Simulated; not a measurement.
# ZrSeS monolayer, Janus: vibrational entropy S against temperature, fitted and tested on a withheld row

System: ZrSeS monolayer, Janus, 1 Zr, 1 S and 1 Se in the cell. Cell as run: a = 3.656, b = 3.656, c = 30.000 Å, angles 90.0, 90.0, 120.0°, 3 atoms. From the study “ZrSeS monolayer, Janus: phonons and vibrational spectra”.

Method: DFT LDA, scalar-relativistic, plane waves, PAW. Settings shared by all rows: cutoff 420 eV, 12×12×1 k-mesh, 3×3×1 q-mesh, fixed occupations. Values taken over the cell's volume include its vacuum. The program's warnings: phonon interpolation lacks quadrupole term. Without the field, the optical modes at Γ span 121 to 324 cm⁻¹. In a sheet or slab the interpolated bending branch near Γ is rough, since the rotational sum rule isn't imposed. The starting cell was built on a prototype and not taken from a measurement. These are harmonic frequencies at zero temperature: anharmonic shifts, linewidths and thermal expansion are left out.

Harmonic thermodynamic functions per atom, from the density of states. Interpolated from a 3×3×1 q mesh.

Computed values, one withheld:

| temperature (K) | vibrational entropy S (J/mol-atom/K) |
| --- | --- |
| 0 | 0.00 |
| 100 | 11.43 |
| 200 | 24.06 |
| 300 | ? |
| 400 | 39.85 |
| 500 | 45.22 |
| 600 | 49.66 |
| 700 | 53.44 |
| 800 | 56.73 |
| 900 | 59.64 |
| 1000 | 62.24 |

**Question.** What vibrational entropy S should the row at temperature = 300 K hold? Fit a suitable law to the other rows.

**Law.** At high temperature the harmonic entropy is S = 3R [ln(T/θ₀) + 1] + b/T², with kθ₀ the geometric mean of ħω, so S − 3R ln T is a straight line in 1/T² (3R = 24.943 J/(mol K), T in K). Only rows from 300 K up are used. In symbols, S − 3R ln T = c0 + c1 (10⁴/T²), with vibrational entropy S in J/mol-atom/K.

**Fit.** Least squares on 7 rows: the means are 0.026951 for 10⁴/T² and -109.909 for S − 3R ln T; the sums about the means are Sxx = 0.00210642 and Sxy = 0.0185177. So c1 = Sxy/Sxx = 8.7911 and c0 = -109.909 − c1 × 0.026951 = -110.146.

| temperature (K) | 10⁴/T² | S − 3R ln T | computed | fit | computed − fit |
| --- | --- | --- | --- | --- | --- |
| 400 | 0.0625 | -109.5975 | 39.85 | 39.851 | -0.001 |
| 500 | 0.04 | -109.7935 | 45.22 | 45.219 | 0.001 |
| 600 | 0.027778 | -109.9012 | 49.66 | 49.659 | 0.001 |
| 700 | 0.020408 | -109.9662 | 53.44 | 53.440 | 0.000 |
| 800 | 0.015625 | -110.0069 | 56.73 | 56.728 | 0.002 |
| 900 | 0.012346 | -110.0349 | 59.64 | 59.637 | 0.003 |
| 1000 | 0.01 | -110.0629 | 62.24 | 62.245 | -0.005 |

The intercept is 3R (1 − ln θ₀), so θ₀ = exp(1 − c0/3R) = 225 K, or 156 cm⁻¹.

**Prediction.** At temperature = 300 K, 10⁴/T² = 0.11111, the fit gives S − 3R ln T = -109.1692, so the law predicts 33.103 J/mol-atom/K. The computed value is 33.08 J/mol-atom/K, 0.023 below the prediction (0.1 % of it). The row lies beyond the fitted rows, so this is an extrapolation.

So the prediction fails: the law follows the fitted rows but not this one.

Run time: 3.3 min on 8 threads of Arm Neoverse V1, shared host (DFPT phonons, LDA, ZrSeS, 3 atoms, k-mesh 12×12×1, cutoff 420 eV, q-mesh 3×3×1).

[Hosts, paths, dates, database ids (printed as entryN), source tags and the programs' standing remarks are cut or masked in the printed files.]
